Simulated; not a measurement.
# Slab bands of Au(111)-(√3×√3)R30°-In surface alloy, part 2 of 3

Aim: the slab bands of Au(111)-(√3×√3)R30°-In surface alloy, with their weight on the outer layers.

Plane-wave DFT, LDA, built-in PAW (the session's first sound run).

So far, work function, upper face (eV): step 2 (relaxing the slab) 4.96.

## (3) Bands and layer weights

Projections on the atoms tell how each level spreads over the atomic layers. In a slab this thin or layered, weight on the outer layers doesn't make a level a surface state.

input.yaml

```yaml
crystal:
  lattice:
    - [4.9969590753, 0.0, 0.0]
    - [2.4984795376, 4.3274935009, 0.0]
    - [0.0, 0.0, 28.0223563932]
  atoms:
    - { symbol: Au, position: [1.7e-09, 0.3333333317, 0.3211721339] }
    - { symbol: Au, position: [0.3333333317, 0.6666666667, 0.3211721339] }
    - { symbol: Au, position: [0.6666666667, 1.7e-09, 0.3211721339] }
    - { symbol: Au, position: [0.0, 0.0, 0.4052331981] }
    - { symbol: Au, position: [0.3333333333, 0.3333333333, 0.4052331981] }
    - { symbol: Au, position: [0.6666666667, 0.6666666667, 0.4052331981] }
    - { symbol: Au, position: [-1.31178e-05, 0.6666666667, 0.4873836217] }
    - { symbol: Au, position: [0.3333464511, -1.31178e-05, 0.4873836217] }
    - { symbol: Au, position: [0.6666666667, 0.3333464511, 0.4873836217] }
    - { symbol: Au, position: [-0.0025210901, 0.3358544234, 0.5700237655] }
    - { symbol: Au, position: [0.3358544234, 0.6666666667, 0.5700237655] }
    - { symbol: Au, position: [0.6666666667, -0.0025210901, 0.5700237655] }
    - { symbol: Au, position: [0.0, 0.0, 0.653562365] }
    - { symbol: Au, position: [0.3333333333, 0.3333333333, 0.653562365] }
    - { symbol: In, position: [0.6666666667, 0.6666666667, 0.6613184286] }
kpoints:
  mp_grid: { grid: [12, 12, 1] }
  band_path:
    path: [[0, 0, 0], [0.5, 0, 0], [0.66666667, 0.33333333, 0], [0, 0, 0]]
    npoints: 24
hamiltonian:
  xc: lda
scf:
  occupations: { method: fermi_dirac, width: 0.05 }
  convergence: { dr2_threshold: 1.0e-09 }
efield:
  axis: 3
  dipole_correction: true
  ramp_position: 0.97
  ramp_width: 0.06
output:
  fatbands: true
  dos: { projected: true, e_range: [-8, 5] }
  write_potential: true
  write_density: true
  volumetric_format: npy
  elf: true
```

Started as:

```console
> dft run input.yaml --threads 4 --pin off --max-ram 12288MiB --backend cpu --events-out ev --progress --plain --runs-dir out
```

Numbers of over 12 decimals in the logs are rounded to 6 here.

What it wrote:

```text
[...]
Crystal: 15 atoms, lattice volume = 605.964 Å³
Basis set: ecut = 420 eV, 11883 PW (Γ)
Bands: 168, of which v1, the nominal top of the filled ones, is band 140 counted from 1 (139 counted from 0)
Symmetry: 6 space group operations
[...]
k-points: 19 of 144 (time reversal used)
[...]
SCF iter   1: F=—  HF=-185564.448966 eV  |F-HF|=—  |Δ(HF+E_count)|=         —  Δρ=6.14e-3  dr2=1.24e0  ethr=1.77e-3  p=0.032 e·Å  D=9.53e-3 V/Å  ΔV_dip=-0.27 eV  dr2_dipole=1.27e-1  V_vac-E_F(+/−)=4.74/5.00 eV  ⟨swp⟩=8.2  Hψ=14025  notcnv=0  defer=175
[...]
SCF iter  10: F=-185564.358749 eV  HF=-185564.358749 eV  |F-HF|=6.11e-10  |Δ(HF+E_count)|=   3.26e-9  Δρ=2.08e-7  dr2=5.36e-10  ethr=1.00e-12  p=0.073 e·Å  D=2.19e-2 V/Å  ΔV_dip=-0.61 eV  dr2_dipole=4.45e-11  V_vac-E_F(+/−)=4.95/5.57 eV  ⟨swp⟩=17.9  Hψ=14218  notcnv=0
SCF 1 converged in 10 iterations: F = -185564.358749 eV  dr2 = 5.36e-10
[...]
NSCF: frozen V_eff on 73 k-points
efield: sawtooth ramp at fractional position 0.9700 (kept from the solve that this one continues, or follows in the run), width 0.0600; the density the first Hamiltonian is built on has a dipole p = 0.073 e·Å; the dipole correction subtracts the counter field D = 2.19e-2 V/Å, which shifts the + side's vacuum level by -0.61 eV against the − side's; the planar-averaged density in the ramp window peaks in size at 8.7e-6 e/Å³
[...]
SCF converged after 10 iterations
Free energy (F): -185564.358749 eV
[...]
Internal energy: -185564.319501 eV  (E = F + TS)
E sigma→0 (E₀):  -185564.339125 eV
Entropy (-TS):   -0.039248 eV (-2.617 meV/atom)
Fermi energy:    5.426989 eV
Dipole field:    D = 0.021864 V/Å  (p = 0.073218 e·Å, saw-weighted, corrected)
Work function:   Φ+ = 4.9549 eV   Φ− = 5.5676 eV
[...]
--- Band table (eV; the first three rows and the last of 19) ---
  k-point 0: bands = [... 136 lower, 5.1012, 6.6020, 7.6736, 7.6736, 7.9396, 8.0040, 8.0040, 8.2674, ... 24 higher]
  k-point 1: bands = [... 136 lower, 5.3432, 6.3844, 6.9871, 7.3200, 7.4438, 7.8549, 8.0147, 8.3223, ... 24 higher]
  k-point 2: bands = [... 136 lower, 5.5507, 5.9138, 6.3331, 6.6474, 6.8207, 7.2987, 7.4078, 7.6543, ... 24 higher]
  k-point 18: bands = [... 136 lower, 3.5370, 3.5796, 3.6631, 3.6631, 5.0380, 5.2730, 5.2730, 6.9779, ... 24 higher]
```

Run time: 6.8 min. Hardware: 4 threads of Arm Neoverse V2, shared host; peak memory 5.1 GiB.

In the SCF lines HF is the Harris–Foulkes energy and dr2 the Hartree energy of the density residual, in eV; the loop may stop once dr2 is under the threshold and the program's other checks hold. Hψ counts applications of the Hamiltonian.

Numbers from this step:

| Quantity | Value |
| --- | --- |
| energy at zero smearing | -185564.3391 eV |
| work function, upper face | 4.955 eV |
| work function, lower face | 5.568 eV |
| dipole along the normal | 0.07322 e·Å |
| step between the vacuum levels | -0.6127 eV |

The density of states has structure finer than the step of the table below, so its rows give means over 0.25 eV, whole bins alone (the curve runs from -8 to 2 eV). Peaks (eV: height): -4.480: 44.4, -4.380: 46.3, -2.750: 44.5, -2.530: 50.3, -2.400: 45.1, -2.010: 44.2, -1.940: 62.3.

The density of states by energy, zero at the Fermi level; means over each step:

```
energy (eV)  density of states (states/eV a cell)
      -7.75                                  3.11
      -7.50                                  3.96
      -7.25                                  10.1
      -7.00                                  11.5
      -6.75                                  15.7
      -6.50                                  22.0
      -6.25                                  17.8
      -6.00                                  24.8
      -5.75                                  20.6
      -5.50                                  17.4
      -5.25                                  23.8
      -5.00                                  29.0
      -4.75                                  28.9
      -4.50                                  38.8
      -4.25                                  29.1
      -4.00                                  31.2
      -3.75                                  24.0
      -3.50                                  26.7
      -3.25                                  29.7
      -3.00                                  28.5
      -2.75                                  29.7
      -2.50                                  32.0
      -2.25                                  25.3
      -2.00                                  33.7
      -1.75                                  18.7
      -1.50                                  6.67
      -1.25                                  4.70
      -1.00                                  4.81
      -0.75                                  5.05
      -0.50                                  4.77
      -0.25                                  5.10
       0.00                                  4.99
       0.25                                  4.81
       0.50                                  4.27
       0.75                                  5.16
       1.00                                  4.41
       1.25                                  5.19
       1.50                                  4.41
       1.75                                  4.61
```

Projected DOS per atom over height of the atomic layer and energy from the Fermi level. Layers: Au3 Au3 Au3 Au3 InAu2 from below.

Ten even steps from '0' (0.11 states/eV) to '9' (2.82 states/eV), each cell a mean:
```
00000
00000
00000
00000
00000
00000
00001
10000
78741
86663
95576
84666
85455
96667
69997
56765
35454
46462
26661
13541
01210
00000
```
Columns: height of the atomic layer (Å) from 9 to 18.4; rows upwards: energy from the Fermi level (eV) from -7.96 to 1.95.

The electronic bands at the labelled points (eV, zero at the Fermi level):

```
  point  band 137  band 138  band 139  band 140  band 141  band 142  band 143  band 144
      Γ     -0.33      1.18      2.25      2.25      2.51      2.58      2.58      2.84
halfway     -0.43     -0.09      0.70      0.73      0.98      1.20      1.44      1.85
      M     -1.45     -0.80     -0.57     -0.52      0.14      0.51      0.98      1.16
halfway     -1.75     -1.64     -1.28     -0.83     -0.51     -0.45      0.81      1.32
      K     -1.89     -1.85     -1.76     -1.76     -0.39     -0.15     -0.15      1.55
halfway     -0.77     -0.20     -0.10     -0.09      0.60      0.70      1.52      1.89
      Γ     -0.33      1.18      2.25      2.25      2.51      2.58      2.58      2.84
```

Valence density in the ca plane at fractional y = 0.667, with atoms of Au and In within 0.2 Å of it. It is the smooth field of the valence electrons, not physical close to the nuclei.

Ten steps, logarithmic in the rise over the least value, from '0' (0 e/Å³) to '9' (13 e/Å³), each cell a mean:
```
11222236898632222111112211000000000000000000
23443224676422222211123321000000000000000000
36776422343211222211356652100000000000000000
47998522222111122112479874100000000000000000
48998522221111122112479974100000000000000000
36887422222112333222357753100000000000000000
23554211222223576532234431000000000000000000
22222111222225899742122211000000000000000000
21211111122225899852112110000000000000000000
22221112222224788742222211000000000000000000
12222123555323566421222211000000000000000000
11222235888532232211122211000000000000000000
11121237999632121111112110000000000000000000
```
Columns run along c (16.0 Å, from fractional 0.37 to 0.94 of the cell), rows up along a (5.0 Å). Atoms in or near the plane, at fractional coordinates: Au at (0.41, 0.67), Au at (0.49, 0.00), Au at (0.57, 0.34), In at (0.66, 0.67).

ELF in the ca plane at fractional y = 0.667, with atoms of Au and In within 0.2 Å of it. It is the smooth field of the valence electrons, not physical close to the nuclei.

Ten even steps from '0' (0.00) to '9' (0.73), each cell a mean:
```
12222236898632222211233333211000000000000000
23443334676432222222223333331000000000000000
36776433343222223222232233442100000000000000
47997532222111222322310023343100000000000000
47997532222111222322310023343100000000000000
36776432222222333332231133442100000000000000
23454322222223566542223333331000000000000000
22232212222235788743233333321000000000000000
22222111222235799753233333210000000000000000
22222112333234788642223322110000000000000000
22222223555323455432223322110000000000000000
12222235787532333222223322110000000000000000
12222246898632222211223332210000000000000000
```
Columns run along c (16.0 Å, from fractional 0.37 to 0.94 of the cell), rows up along a (5.0 Å). Atoms in or near the plane, at fractional coordinates: Au at (0.41, 0.67), Au at (0.49, 0.00), Au at (0.57, 0.34), In at (0.66, 0.67).

Electrostatic potential energy in the ca plane at fractional y = 0.667, with atoms of Au and In within 0.2 Å of it. With pseudopotentials it is smooth inside the atoms' cores, unlike the true potential.

Values in eV, 7 rows by 16 columns, each cell a mean:
```
  5   2  -8 -38  -4   6   8   5   1   8  10  10  11  11  11  11
-21 -31   3   0   7   6   7 -10 -31   0  10  10  11  11  11  11
-28 -39   4   7   8   6   6 -16 -37  -3   9  10  11  11  11  11
 -3  -8   7   6   5 -22  -9   0 -10   6  10  10  11  11  11  11
  7   7   9   7   1 -42 -25   7   7   9  10  11  11  11  11  11
  7   6   4 -10   2 -23  -9   7   7  10  11  11  11  11  11  11
  8   7 -12 -43  -7   6   8   8   7  10  11  11  11  11  11  11
```
Columns run along c (16.0 Å, from fractional 0.37 to 0.94 of the cell; values clipped at the 3rd and 97th percentile), rows up along a (5.0 Å). Atoms in or near the plane, at fractional coordinates: Au at (0.41, 0.67), Au at (0.49, 0.00), Au at (0.57, 0.34), In at (0.66, 0.67).

The work function of the upper face is 4.95 eV.

## (4) With spin-orbit coupling

This step: plane-wave DFT, PBE, fully relativistic PAW with spin-orbit coupling.

Heavy atoms split their bands by spin-orbit coupling, so the bands are run again with fully relativistic files.

Changes to input.yaml since step 3:

```diff
@@ -21,12 +21,11 @@
     - { symbol: In, position: [0.6666666667, 0.6666666667, 0.6613184286] }
-kpoints:
-  mp_grid: { grid: [12, 12, 1] }
-  band_path:
-    path: [[0, 0, 0], [0.5, 0, 0], [0.66666667, 0.33333333, 0], [0, 0, 0]]
-    npoints: 24
 hamiltonian:
-  xc: lda
+  xc: pbe
+  pseudopotentials: { kind: paw_fr }
+magnetization:
+  noncollinear: true
+  spin_orbit: true
 scf:
   occupations: { method: fermi_dirac, width: 0.05 }
-  convergence: { dr2_threshold: 1.0e-09 }
+  convergence: { dr2_threshold: 1.0e-08 }
 efield:
@@ -38,3 +37,2 @@
   fatbands: true
-  dos: { projected: true, e_range: [-8, 5] }
   write_potential: true
@@ -42,2 +40,6 @@
   volumetric_format: npy
-  elf: true
+kpoints:
+  mp_grid: { grid: [12, 12, 1] }
+  band_path:
+    path: [[0, 0, 0], [0.5, 0, 0], [0.66666667, 0.33333333, 0], [0, 0, 0]]
+    npoints: 14
```

What it wrote:

```text
[...]
non-collinear run that drives no moment, with spin-orbit: no starting moment large enough to seed its density (crystal.atoms[].spin), no starting occupations that ask for one, no magnetisation constraint and no magnetic field, so the semilocal B_xc is pinned to zero
Crystal: 15 atoms, lattice volume = 605.964 Å³
Basis set: ecut = 420 eV, 11883 PW (Γ)
Bands: 336, of which v1, the nominal top of the filled ones, is band 279 counted from 1 (278 counted from 0)
Symmetry: 6 space group operations + 6 with time reversal
[...]
k-points: 19 of 144 (time reversal used)
Projection manifold: j_resolved (fully-relativistic pseudo-atomic orbitals)
[...]
SCF iter   1: F=—  HF=-190217.591972 eV  |F-HF|=—  |Δ(HF+E_count)|=         —  Δρ=4.50e-2  dr2=1.72e1  dr2_m=0.00e0 (ungated)  ethr=3.10e-3  |M|=0.00e0 ∫|m|=0.00e0 μB  |m|>n=0.0e0 m-floor=0.0e0 τ_xc=0.0e0  β_m=1.00  p=-0.000 e·Å  D=-2.27e-6 V/Å  ΔV_dip=0.00 eV  dr2_dipole=1.84e-1  V_vac-E_F(+/−)=4.10/4.10 eV  ⟨swp⟩=8.7  Hψ=32291  notcnv=0  defer=584
[...]
spin=Noncollinear: LDOS preconditioning applied to the charge; magnetization (m_x, m_y, m_z) channels mix plain (no charge-response kernel on spin).
SCF iter   2: F=—  HF=-190217.155875 eV  |F-HF|=—  |Δ(HF+E_count)|=   4.36e-1  Δρ=4.44e-2  dr2=1.10e1  dr2_m=0.00e0 (ungated)  ethr=3.10e-3  |M|=0.00e0 ∫|m|=0.00e0 μB  |m|>n=0.0e0 m-floor=0.0e0 τ_xc=0.0e0  β_m=0.77  p=0.052 e·Å  D=1.56e-2 V/Å  ΔV_dip=-0.44 eV  dr2_dipole=1.92e-2  V_vac-E_F(+/−)=4.89/5.33 eV  ⟨swp⟩=3.2  Hψ=15768  notcnv=0  defer=846
[...]
SCF iter  11: F=-190213.569633 eV  HF=-190213.569633 eV  |F-HF|=4.07e-10  |Δ(HF+E_count)|=   4.31e-9  Δρ=3.56e-7  dr2=6.06e-10  dr2_m=0.00e0 (ungated)  ethr=3.58e-12  |M|=0.00e0 ∫|m|=0.00e0 μB  |m|>n=0.0e0 m-floor=0.0e0 τ_xc=0.0e0  p=0.068 e·Å  D=2.02e-2 V/Å  ΔV_dip=-0.57 eV  dr2_dipole=8.72e-11  V_vac-E_F(+/−)=4.61/5.18 eV  ⟨swp⟩=17.3  Hψ=29169  notcnv=0
SCF 1 converged in 11 iterations: F = -190213.569633 eV  dr2 = 6.06e-10
[...]
WARN: The input density's exchange-correlation potential varies sharply where the density is thin. Do not read a vacuum level from v_tot or v_xc, or from such a field of the output density. On a cell that repeats whose density bears no net charge and no dipole along the vacuum's axis use v_es (v_loc + v_h of the components); under efield.dipole_correction with no amplitude use v_es + v_field, which holds any external [...]
SCF converged after 11 iterations
the last check of whether an eigenvalue changes by more than its tolerance under the output density was not made (no_room)
Magnetization: |M| = 0.0000 μB,  M = (+0.0000, +0.0000, +0.0000) μB
Absolute magnetization: 0.0000 μB (∫|m|)
  site 0: m = (+0.0000, +0.0000, +0.0000) μB, |m| = 0.0000 μB  (R = 1.19 Å)
  site 1: m = (+0.0000, +0.0000, +0.0000) μB, |m| = 0.0000 μB  (R = 1.19 Å)
  site 2: m = (+0.0000, +0.0000, +0.0000) μB, |m| = 0.0000 μB  (R = 1.19 Å)
  site 3: m = (+0.0000, +0.0000, +0.0000) μB, |m| = 0.0000 μB  (R = 1.17 Å)
  site 4: m = (+0.0000, +0.0000, +0.0000) μB, |m| = 0.0000 μB  (R = 1.17 Å)
  site 5: m = (+0.0000, +0.0000, +0.0000) μB, |m| = 0.0000 μB  (R = 1.17 Å)
  site 6: m = (+0.0000, +0.0000, +0.0000) μB, |m| = 0.0000 μB  (R = 1.17 Å)
  site 7: m = (+0.0000, +0.0000, +0.0000) μB, |m| = 0.0000 μB  (R = 1.17 Å)
  site 8: m = (+0.0000, +0.0000, +0.0000) μB, |m| = 0.0000 μB  (R = 1.17 Å)
  site 9: m = (+0.0000, +0.0000, +0.0000) μB, |m| = 0.0000 μB  (R = 1.18 Å)
  site 10: m = (+0.0000, +0.0000, +0.0000) μB, |m| = 0.0000 μB  (R = 1.18 Å)
  site 11: m = (+0.0000, +0.0000, +0.0000) μB, |m| = 0.0000 μB  (R = 1.18 Å)
  site 12: m = (+0.0000, +0.0000, +0.0000) μB, |m| = 0.0000 μB  (R = 1.19 Å)
  site 13: m = (+0.0000, +0.0000, +0.0000) μB, |m| = 0.0000 μB  (R = 1.19 Å)
  site 14: m = (+0.0000, +0.0000, +0.0000) μB, |m| = 0.0000 μB  (R = 1.19 Å)
Free energy (F): -190213.569633 eV
[...]
Internal energy: -190213.526832 eV  (E = F + TS)
E sigma→0 (E₀):  -190213.548232 eV
Entropy (-TS):   -0.042800 eV (-2.853 meV/atom)
Fermi energy:    5.835790 eV
Dipole field:    D = 0.020188 V/Å  (p = 0.067605 e·Å, saw-weighted, corrected)
Work function:   Φ+ = 4.6132 eV   Φ− = 5.1789 eV
[...]
--- Band table (eV; the first three rows and the last of 19) ---
  k-point 0: bands = [... 275 lower, 7.1141, 7.9988, 7.9988, 8.1511, 8.1511, 8.3769, 8.3769, 8.4226, ... 53 higher]
  k-point 1: bands = [... 275 lower, 6.9137, 7.3796, 7.4320, 7.7152, 7.7173, 7.8466, 7.9004, 8.2649, ... 53 higher]
  k-point 2: bands = [... 275 lower, 6.3082, 6.7196, 6.7677, 7.0200, 7.1076, 7.2123, 7.2771, 7.6872, ... 53 higher]
  k-point 18: bands = [... 275 lower, 4.1483, 4.2505, 4.2742, 4.2742, 4.2779, 5.4779, 5.4779, 5.6445, ... 53 higher]
```

The job ended after 47 min (4 threads; peak memory 11 GiB; 3.1 h of CPU time).

This step gave:

* energy at zero smearing: -190213.5482 eV
* work function, upper face: 4.613 eV
* work function, lower face: 5.179 eV
* dipole along the normal: 0.06760 e·Å
* step between the vacuum levels: -0.5657 eV

The electronic bands at the labelled points (eV, zero at the Fermi level):

```
  point  band 277  band 278  band 279  band 280  band 281  band 282  band 283  band 284
      Γ      2.16      2.16      2.32      2.32      2.54      2.54      2.59      2.59
halfway      0.59      0.68      0.71      0.77      0.97      1.00      1.11      1.17
      M     -0.52     -0.52     -0.46     -0.46      0.09      0.09      0.47      0.47
halfway     -1.18     -1.13     -0.80     -0.79     -0.48     -0.47     -0.41     -0.39
      K     -1.59     -1.56     -1.56     -1.56     -0.36     -0.36     -0.19     -0.11
halfway     -0.10     -0.09     -0.05     -0.04      0.57      0.60      0.68      0.68
      Γ      2.16      2.16      2.32      2.32      2.54      2.54      2.59      2.59
```

The work function of the upper face is 4.61 eV.

(Part 2 of 3 ends here.)

[Logs are printed without paths, hosts, clocks, repeated set-up lines and the standing remarks that a program may print on its own settings, such as how far it seeks lower states.]

[Hosts, paths, dates, database ids (printed as entryN), source tags and the programs' standing remarks are cut or masked in the printed files.]

[Maps of the electrostatic potential energy from the program leave out the sawtooth potential of an applied field or a dipole correction, so their vacuum need not be flat; planar profiles and work functions include it.]

[The density of states shown here was stored with 400 of the rows of the run's finer table, so its peaks can read low, often by over a quarter, or be missed, and its means over a window can be off by a tenth or more.]
